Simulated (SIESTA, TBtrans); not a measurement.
# 7 layers of VN(001) between V(100) leads (relaxed at zero bias, lead layers held): electron transport

A study of how the conductance of 7 layers of VN(001) between V(100) leads (relaxed at zero bias, lead layers held) changes with the level of theory. The current runs along the third cell vector; the first and last atoms are layers of the leads.

Program: SIESTA 5.4.2 and TBtrans 5.4.2. Level of theory: PBE, numerical atomic orbitals (DZP), PseudoDojo norm-conserving files converted to PSML; other levels are named step by step, in the first sound run; inputs show where later runs differ. Results are calculated unless marked as measured.

## Step 1: The structure

The cell holds 31 atoms: 24 V and 7 N. Cell: a = 2.990 Å, b = 2.990 Å, c = 40.300 Å, α = 90.0°, β = 90.0°, γ = 90.0°. Regions: left electrode layer, 6 atoms (6 V); scattering region, 19 atoms (12 V and 7 N); right electrode layer, 6 atoms (6 V). The structure's axis is c.

## Step 2: Relaxation with the leads held

Contact distances set the coupling to the leads, so they are relaxed before any transport step; the lead layers are held so that they stay copies of the electrode cell.

File RELAX.fdf:

```
SystemLabel RELAX
NumberOfAtoms 31
NumberOfSpecies 2
%block ChemicalSpeciesLabel
  1 23 V
  2 7 N
%endblock ChemicalSpeciesLabel
LatticeConstant 1.0 Ang
%block LatticeVectors
  2.990000 0.000000 0.000000
  0.000000 2.990000 0.000000
  0.000000 0.000000 40.300000
%endblock LatticeVectors
AtomicCoordinatesFormat Ang
%block AtomicCoordinatesAndAtomicSpecies
  0.000000 0.000000 0.747500 1
  1.495000 1.495000 2.242500 1
  0.000000 0.000000 3.737500 1
  1.495000 1.495000 5.232500 1
  0.000000 0.000000 6.727500 1
  1.495000 1.495000 8.222500 1
  0.000000 0.000000 9.717500 1
  1.495000 1.495000 11.212500 1
  1.495000 1.495000 13.312500 2
  0.000000 0.000000 13.312500 1
  0.000000 0.000000 15.342500 2
  1.495000 1.495000 15.342500 1
  1.495000 1.495000 17.372500 2
  0.000000 0.000000 17.372500 1
  0.000000 0.000000 19.402500 2
  1.495000 1.495000 19.402500 1
  1.495000 1.495000 21.432500 2
  0.000000 0.000000 21.432500 1
  0.000000 0.000000 23.462500 2
  1.495000 1.495000 23.462500 1
  1.495000 1.495000 25.492500 2
  0.000000 0.000000 25.492500 1
  1.495000 1.495000 27.592500 1
  0.000000 0.000000 29.087500 1
  1.495000 1.495000 30.582500 1
  0.000000 0.000000 32.077500 1
  1.495000 1.495000 33.572500 1
  0.000000 0.000000 35.067500 1
  1.495000 1.495000 36.562500 1
  0.000000 0.000000 38.057500 1
  1.495000 1.495000 39.552500 1
%endblock AtomicCoordinatesAndAtomicSpecies
XC.Functional GGA
XC.Authors PBE
PAO.BasisSize DZP
PAO.EnergyShift 0.01 Ry
PAO.SplitNorm 0.15
Mesh.Cutoff 200 Ry
ElectronicTemperature 1200 K
Spin non-polarized
MaxSCFIterations 100
SCF.MustConverge false
SCF.DM.Tolerance 0.001
SCF.H.Tolerance 0.01 eV
SCF.Mixer.Method Pulay
SCF.Mixer.Weight 0.1
SCF.Mixer.History 8
WriteMullikenPop 1
%block kgrid.MonkhorstPack
  4 0 0 0.0
  0 4 0 0.0
  0 0 1 0.0
%endblock kgrid.MonkhorstPack
Diag.ParallelOverK true
MD.TypeOfRun Broyden
MD.Steps 14
MD.MaxForceTol 0.1 eV/Ang
MD.MaxDispl 0.15 Ang
Geometry.Must.Converge false
WriteForces true
WriteMDXmol true
%block Geometry.Constraints
  atom [1 -- 6]
  atom [26 -- 31]
%endblock Geometry.Constraints
```

Started as:

```sh
OMP_NUM_THREADS=1 mpirun -n 4 siesta RELAX.fdf > relax.out
```

What it wrote:

```text
[set-up: chosen lines alone; mixer, timer, moment and ruler lines and repeats of a warning are left out throughout]
                           *  WELCOME TO SIESTA  *
reinit: Reading from file RELAX.fdf
reinit: System Label: RELAX
Semicore shell(s) with  8 electrons included in the valence for V
%block PAO.Basis                 # Define Basis set
# WARNING: This information might be incomplete!
V                     5                    # Species label, number of l-shells
 n=3   0   1                         # n, l, Nzeta
   2.705
   1.000
 n=4   0   2                         # n, l, Nzeta
   7.341      5.463
   1.000      1.000
 n=3   1   1                         # n, l, Nzeta
   3.021
   1.000
 n=4   1   1                         # n, l, Nzeta
   7.341
   1.000
 n=3   2   2                         # n, l, Nzeta
   4.839      3.154
   1.000      1.000
N                     2                    # Species label, number of l-shells
 n=2   0   2                         # n, l, Nzeta
   3.944      2.617
   1.000      1.000
 n=2   1   2 P   1                   # n, l, Nzeta, Polarization, NzetaPol
   4.781      3.167
   1.000      1.000
%endblock PAO.Basis
siesta: System type = bulk
initatomlists: Number of atoms, orbitals, and projectors:     31   547   488
redata: Spin configuration                          = none
redata: Mesh Cutoff                                 =   200.0000 Ry
redata: Max. number of SCF Iter                     =      100
Total number of electrons:   347.000000
siesta: k-grid: Number of k-points = 11
  [ 1 -- 6 ]
  [ 26 -- 31 ]
                        Begin Broyden opt. move =      0
Attempting to read DM from file... Failed...
InitMesh: MESH = 30 x 30 x 360 = 324000
InitMesh: Mesh cutoff (required, used) =   200.000   220.545 Ry
[...]
iscf     Eharris(eV)        E_KS(eV)     FreeEng(eV)     dDmax    Ef(eV) dHmax(eV)
   scf:    1   -38252.724021   -46274.689595   -46275.316415  1.765201 -4.432783594.017282
   scf:    2  3347964.137198  1041841.981363  1041841.812016185.156457-19.684005**********
   scf:    3  -341609.513138    -8095.662575    -8096.773811184.963043 -4.751352**********
   scf:    4   -32061.434028   -21354.266243   -21355.946455  0.912416 -4.778584**********
   scf:    5   -55921.472093   -49426.183296   -49427.357059  1.500256 -4.778973292.035154
   scf:    6   -33058.019518   -45560.368463   -45561.028907  0.898090 -4.960172629.085723
   scf:    7   -45021.136360   -45318.192144   -45318.845386  0.078526 -4.980639647.620788
   scf:    8   -50453.261686   -48212.886605   -48213.573061  0.294912 -5.070913410.012172
   scf:    9   -27751.225045   -44819.407180   -44821.291675  0.910574 -5.661916693.911308
   scf:   10   -29154.480874   -46195.336242   -46196.067939  1.087553 -5.301470580.926276
   scf:   11   -51298.378641   -49975.062416   -49976.098202  0.476142 -5.435354130.984170
   scf:   12   -50149.308795   -50165.015341   -50166.261855  0.244709 -5.547283 12.316110
[... 489 or more further cycles, with the geometry moves between them ...]
   scf:   24   -50173.522737   -50173.523066   -50174.845253  0.000248 -5.964814  0.079876
   scf:   25   -50173.521652   -50173.522724   -50174.844850  0.000532 -5.964839  0.149444
   scf:   26   -50173.523159   -50173.523216   -50174.845370  0.000337 -5.964845  0.020871
   scf:   27   -50173.523248   -50173.523240   -50174.845375  0.000119 -5.964893  0.017856
   scf:   28   -50173.522995   -50173.523137   -50174.845371  0.000291 -5.964990  0.051761
   scf:   29   -50173.523290   -50173.523246   -50174.845378  0.000246 -5.965012  0.030868
   scf:   30   -50173.522602   -50173.523123   -50174.845075  0.000525 -5.964982  0.169229
   scf:   31   -50173.522781   -50173.523166   -50174.845330  0.000494 -5.964968  0.085277
   scf:   32   -50173.523246   -50173.523244   -50174.845393  0.000191 -5.964972  0.017513
   scf:   33   -50173.523207   -50173.523233   -50174.845395  0.000118 -5.965025  0.017561
   scf:   34   -50173.523244   -50173.523245   -50174.845399  0.000061 -5.965025  0.018504
   scf:   35   -50173.523245   -50173.523247   -50174.845402  0.000060 -5.965033  0.005850
SCF Convergence by DM+H criterion
max |DM_out - DM_in|         :     0.0000595936
max |H_out - H_in|      (eV) :     0.0058504697
SCF cycle converged after 35 iterations
[...]
siesta: E_KS(eV) =           -50173.5232
[...]
Max    0.078560    constrained
[...]
outcoor: Relaxed atomic coordinates (Ang):
[...]
siesta: Final energy (eV):
siesta:  Band Struct. =  -11219.201779
siesta:       Kinetic =   21249.513262
siesta:       Hartree =    9752.350962
siesta:         Edftu =       0.000000
siesta:       Eso     =       0.000000
siesta:    Ext. field =       0.000000
siesta:         Exch. =   -7549.146503
siesta:         Corr. =    -507.400554
siesta:     Bulk bias =       0.000000
siesta:   Exch.-corr. =   -8056.547057
siesta:  Ion-electron =  -43783.951412
siesta:       Ion-ion =  -29334.889002
siesta:       Ekinion =       0.000000
siesta: D3 dispersion =       0.000000
siesta:         Total =  -50173.523247
siesta:         Fermi =      -5.965033
siesta: Atomic forces (eV/Ang):
siesta:      1   -0.000000    0.000000   -0.006176
siesta:      2    0.000000    0.000000    0.010906
siesta:      3    0.000000   -0.000000   -0.041232
siesta:      4   -0.000000    0.000000    0.060318
siesta:      5    0.000000    0.000000    0.070095
siesta:      6   -0.000000   -0.000000    0.470756
siesta:      7   -0.000000    0.000000   -0.066860
siesta:      8   -0.000001   -0.000000   -0.056178
siesta:      9   -0.000000    0.000000   -0.065634
siesta:     10   -0.000000   -0.000000   -0.049346
siesta:     11    0.000000   -0.000000   -0.025464
siesta:     12    0.000000    0.000001   -0.039810
siesta:     13    0.000000   -0.000000   -0.014246
siesta:     14   -0.000000   -0.000001    0.053828
siesta:     15    0.000000    0.000000    0.000041
siesta:     16    0.000000   -0.000000   -0.005760
siesta:     17   -0.000000   -0.000000    0.000072
siesta:     18    0.000000    0.000000   -0.041328
siesta:     19    0.000000   -0.000000    0.022805
siesta:     20   -0.000000   -0.000000    0.040998
siesta:     21   -0.000000    0.000000    0.078560
siesta:     22    0.000000    0.000000    0.053613
siesta:     23    0.000000   -0.000001    0.003096
siesta:     24    0.000000    0.000000    0.039820
siesta:     25    0.000000   -0.000000    0.014000
siesta:     26   -0.000000    0.000000   -0.301304
siesta:     27    0.000000    0.000000   -0.117255
siesta:     28    0.000000    0.000000    0.010157
siesta:     29    0.000000   -0.000000   -0.017719
siesta:     30   -0.000000   -0.000000    0.017003
siesta:     31    0.000000    0.000000   -0.002002
siesta: ----------------------------------------
siesta:    Tot   -0.000000   -0.000000    0.095756
[...]
WARNING: BASIS_ENTHALPY and BASIS_HARRIS_ENTHALPY files are deprecated. They will be removed in future releases.
[...]
Mulliken Atomic Populations:
Atom #   charge [q] valence [e]  Species
     1    -0.000375   13.000375  V
     2    -0.000200   13.000200  V
     3     0.001142   12.998858  V
     4    -0.000566   13.000566  V
     5    -0.007146   13.007146  V
     6     0.011604   12.988396  V
     7    -0.019701   13.019701  V
     8     0.195791   12.804209  V
     9    -0.852257    5.852257  N
    10     0.666522   12.333478  V
    11    -0.822129    5.822129  N
    12     0.828430   12.171570  V
    13    -0.834402    5.834402  N
    14     0.841606   12.158394  V
    15    -0.842902    5.842902  N
    16     0.821454   12.178546  V
    17    -0.831452    5.831452  N
    18     0.842415   12.157585  V
    19    -0.819203    5.819203  N
    20     0.827882   12.172118  V
    21    -0.853149    5.853149  N
    22     0.665398   12.334602  V
    23     0.201014   12.798986  V
    24    -0.028224   13.028224  V
    25     0.012057   12.987943  V
    26    -0.003390   13.003390  V
    27    -0.001085   13.001085  V
    28    -0.000212   13.000212  V
    29    -0.000124   13.000124  V
    30    -0.000111   13.000111  V
    31     0.001314   12.998686  V
--------------------
 Total    -0.000000
[...]
Job completed
Job completed
```

Wall time 26 min (4 MPI ranks of Arm Neoverse V2, shared host); peak memory 1.2 GiB.

Relaxation path:

| step | energy less that of the first step (eV) |
| --- | --- |
| 1 | 0.0000 |
| 2 | -0.1390 |
| 3 | -0.3103 |
| 4 | -0.3135 |
| 5 | -0.3928 |
| 6 | -0.3957 |
| 7 | -0.4029 |

The atoms that moved most (Å):

| atom | dx | dy | dz | length |
| --- | --- | --- | --- | --- |
| V20 | 0.000 | 0.000 | 0.127 | 0.127 |
| V12 | 0.000 | 0.000 | -0.124 | 0.124 |
| N9 | 0.000 | 0.000 | -0.119 | 0.119 |
| N21 | 0.000 | 0.000 | 0.115 | 0.115 |
| V24 | 0.000 | 0.000 | -0.092 | 0.092 |
| V23 | 0.000 | 0.000 | -0.071 | 0.071 |
| V7 | 0.000 | 0.000 | 0.068 | 0.068 |
| V8 | 0.000 | 0.000 | 0.067 | 0.067 |

Final coordinates:

```xyz
31
Lattice="2.9900 0.0000 0.0000 0.0000 2.9900 0.0000 0.0000 0.0000 40.3000" Properties=species:S:1:pos:R:3 pbc="T T T"
V     0.0000    0.0000    0.7475
V     1.4950    1.4950    2.2425
V     0.0000    0.0000    3.7375
V     1.4950    1.4950    5.2325
V     0.0000    0.0000    6.7275
V     1.4950    1.4950    8.2225
V     0.0000    0.0000    9.7852
V     1.4950    1.4950   11.2797
N     1.4950    1.4950   13.1933
V     0.0000    0.0000   13.3042
N     0.0000    0.0000   15.3016
V     1.4950    1.4950   15.2184
N     1.4950    1.4950   17.3236
V     0.0000    0.0000   17.4041
N     0.0000    0.0000   19.3965
V     1.4950    1.4950   19.3978
N     1.4950    1.4950   21.4778
V     0.0000    0.0000   21.3863
N     0.0000    0.0000   23.5012
V     1.4950    1.4950   23.5893
N     1.4950    1.4950   25.6074
V     0.0000    0.0000   25.5032
V     1.4950    1.4950   27.5210
V     0.0000    0.0000   28.9956
V     1.4950    1.4950   30.5237
V     0.0000    0.0000   32.0775
V     1.4950    1.4950   33.5725
V     0.0000    0.0000   35.0675
V     1.4950    1.4950   36.5625
V     0.0000    0.0000   38.0575
V     1.4950    1.4950   39.5525
```

Numbers from this step:

| Item | Value |
| --- | --- |
| free energy | -50174.8454 eV |
| Fermi energy | -5.965 eV |
| orbitals | 547 |
| largest force component on a free atom | 0.07856 eV/Å |
| geometry steps | 8 |

The path lists 7 of the run's 8 geometries; the energy of the last one is missing from the table. From the first geometry to the last the energy changes by -0.408 eV.

## Step 3: Bulk run of the lead

This step: PBE, numerical atomic orbitals (DZP), PseudoDojo norm-conserving files converted to PSML; periodic bulk run (SIESTA 5.4.2).

System of this step: principal layer of the lead. The cell holds 6 atoms: 6 V. Its edges and angles: a = 2.990 Å, b = 2.990 Å, c = 8.970 Å, α = 90.0°, β = 90.0°, γ = 90.0°. The structure's axis is c.

The half-infinite leads enter through self-energies, which come from the Hamiltonian of one bulk principal layer. This run also gives the lead's Fermi level, to which the junction is matched.

File ELEC.fdf:

```
SystemLabel ELEC
NumberOfAtoms 6
NumberOfSpecies 2
%block ChemicalSpeciesLabel
  1 23 V
  2 7 N
%endblock ChemicalSpeciesLabel
LatticeConstant 1.0 Ang
%block LatticeVectors
  2.990000 0.000000 0.000000
  0.000000 2.990000 0.000000
  0.000000 0.000000 8.970000
%endblock LatticeVectors
AtomicCoordinatesFormat Ang
%block AtomicCoordinatesAndAtomicSpecies
  0.000000 0.000000 0.747500 1
  1.495000 1.495000 2.242500 1
  0.000000 0.000000 3.737500 1
  1.495000 1.495000 5.232500 1
  0.000000 0.000000 6.727500 1
  1.495000 1.495000 8.222500 1
%endblock AtomicCoordinatesAndAtomicSpecies
XC.Functional GGA
XC.Authors PBE
PAO.BasisSize DZP
PAO.EnergyShift 0.01 Ry
PAO.SplitNorm 0.15
Mesh.Cutoff 300 Ry
ElectronicTemperature 300 K
Spin non-polarized
MaxSCFIterations 200
SCF.MustConverge true
SCF.DM.Tolerance 0.0001
SCF.H.Tolerance 0.001 eV
SCF.Mixer.Method Pulay
SCF.Mixer.Weight 0.05
SCF.Mixer.History 10
WriteMullikenPop 1
%block kgrid.MonkhorstPack
  10 0 0 0.0
  0 10 0 0.0
  0 0 12 0.0
%endblock kgrid.MonkhorstPack
Diag.ParallelOverK true
TS.HS.Save true
TS.DE.Save true
```

Started as:

```sh
OMP_NUM_THREADS=1 mpirun -n 4 siesta ELEC.fdf > periodic.lead.out
```

What it wrote:

```text
[set-up: chosen lines alone; mixer, timer, moment and ruler lines and repeats of a warning are left out throughout]
                           *  WELCOME TO SIESTA  *
reinit: Reading from file ELEC.fdf
reinit: System Label: ELEC
Semicore shell(s) with  8 electrons included in the valence for V
%block PAO.Basis                 # Define Basis set
# WARNING: This information might be incomplete!
V                     5                    # Species label, number of l-shells
 n=3   0   1                         # n, l, Nzeta
   2.705
   1.000
 n=4   0   2                         # n, l, Nzeta
   7.341      5.463
   1.000      1.000
 n=3   1   1                         # n, l, Nzeta
   3.021
   1.000
 n=4   1   1                         # n, l, Nzeta
   7.341
   1.000
 n=3   2   2                         # n, l, Nzeta
   4.839      3.154
   1.000      1.000
N                     2                    # Species label, number of l-shells
 n=2   0   2                         # n, l, Nzeta
   3.944      2.617
   1.000      1.000
 n=2   1   2 P   1                   # n, l, Nzeta, Polarization, NzetaPol
   4.781      3.167
   1.000      1.000
%endblock PAO.Basis
siesta: System type = bulk
initatomlists: Number of atoms, orbitals, and projectors:      6   114   108
redata: Spin configuration                          = none
redata: Mesh Cutoff                                 =   300.0000 Ry
redata: Max. number of SCF Iter                     =      200
Total number of electrons:    78.000000
siesta: k-grid: Number of k-points = 660
Attempting to read DM from file... Failed...
InitMesh: MESH = 32 x 32 x 96 = 98304
InitMesh: Mesh cutoff (required, used) =   300.000   316.563 Ry
[...]
iscf     Eharris(eV)        E_KS(eV)     FreeEng(eV)     dDmax    Ef(eV) dHmax(eV)
   scf:    1   -11959.954222   -12036.269662   -12036.288496  1.303926 -5.269869  7.594590
   scf:    2   -12040.574528   -12038.461755   -12038.480502  0.026254 -5.426381  6.708131
   scf:    3   -12049.135493   -12046.202257   -12046.229291  0.187961 -6.685976  0.128820
   scf:    4   -12046.207005   -12046.207842   -12046.234335  0.006885 -6.641544  0.111483
   scf:    5   -12046.210424   -12046.209485   -12046.236016  0.011800 -6.669120  0.005116
   scf:    6   -12046.209677   -12046.209600   -12046.236062  0.001304 -6.667695  0.010356
   scf:    7   -12046.209608   -12046.209605   -12046.236071  0.000465 -6.670993  0.002516
   scf:    8   -12046.209602   -12046.209604   -12046.236072  0.000035 -6.671346  0.001401
mix: Pulay -- inversion failed, > SVD [rank/size] 4 / 7
   scf:    9   -12046.209603   -12046.209603   -12046.236072  0.000049 -6.671065  0.001923
   scf:   10   -12046.209603   -12046.209603   -12046.236072  0.000007 -6.671035  0.001965
   scf:   11   -12046.209603   -12046.209603   -12046.236072  0.000003 -6.671062  0.001868
   scf:   12   -12046.209600   -12046.209601   -12046.236072  0.000052 -6.671508  0.000572
SCF Convergence by DM+H criterion
max |DM_out - DM_in|         :     0.0000518084
max |H_out - H_in|      (eV) :     0.0005715365
SCF cycle converged after 12 iterations
[...]
siesta: E_KS(eV) =           -12046.2096
[...]
Max    0.000007    constrained
[...]
siesta: Final energy (eV):
siesta:  Band Struct. =   -2677.861372
siesta:       Kinetic =    4985.190293
siesta:       Hartree =    2337.886066
siesta:         Edftu =       0.000000
siesta:       Eso     =       0.000000
siesta:    Ext. field =       0.000000
siesta:         Exch. =   -1753.594411
siesta:         Corr. =    -116.062084
siesta:     Bulk bias =       0.000000
siesta:   Exch.-corr. =   -1869.656495
siesta:  Ion-electron =  -10451.709606
siesta:       Ion-ion =   -7047.919859
siesta:       Ekinion =       0.000000
siesta: D3 dispersion =       0.000000
siesta:         Total =  -12046.209601
siesta:         Fermi =      -6.671508
[...]
WARNING: BASIS_ENTHALPY and BASIS_HARRIS_ENTHALPY files are deprecated. They will be removed in future releases.
[...]
Mulliken Atomic Populations:
Atom #   charge [q] valence [e]  Species
     1    -0.000000   13.000000  V
     2    -0.000001   13.000001  V
     3    -0.000000   13.000000  V
     4     0.000000   13.000000  V
     5     0.000001   12.999999  V
     6     0.000000   13.000000  V
--------------------
 Total     0.000000
[...]
Job completed
Job completed
```

It took 28 s on 4 MPI ranks; peak memory 0.75 GiB.

This step gave:

- free energy: -12046.2361 eV
- Fermi energy: -6.672 eV
- orbitals: 114
- largest coupling past the next principal layer: 0 eV

SIESTA lists orbital radii in bohr. The longest on the lead's atoms, 7.34 bohr, is 3.88 Å, so two such orbitals overlap up to 7.77 Å; the nearest atoms of layers two apart are 10.68 Å apart. The projectors of the pseudopotentials let the Hamiltonian reach a little farther than the overlap.

A principal layer may touch only the next one. The stored Hamiltonian has no element past the next layer.

(Part 1 of 3 ends here.)

[Logs are printed without paths, hosts, clocks, repeated set-up lines and the standing remarks that a program may print on its own settings, such as how far it seeks lower states.]

[Hosts, paths, dates, database ids (printed as entryN), source tags and the programs' standing remarks are cut or masked in the printed files.]

[The hand estimate by Mott's formula is printed only where it lies within 25 % of the full integral.]
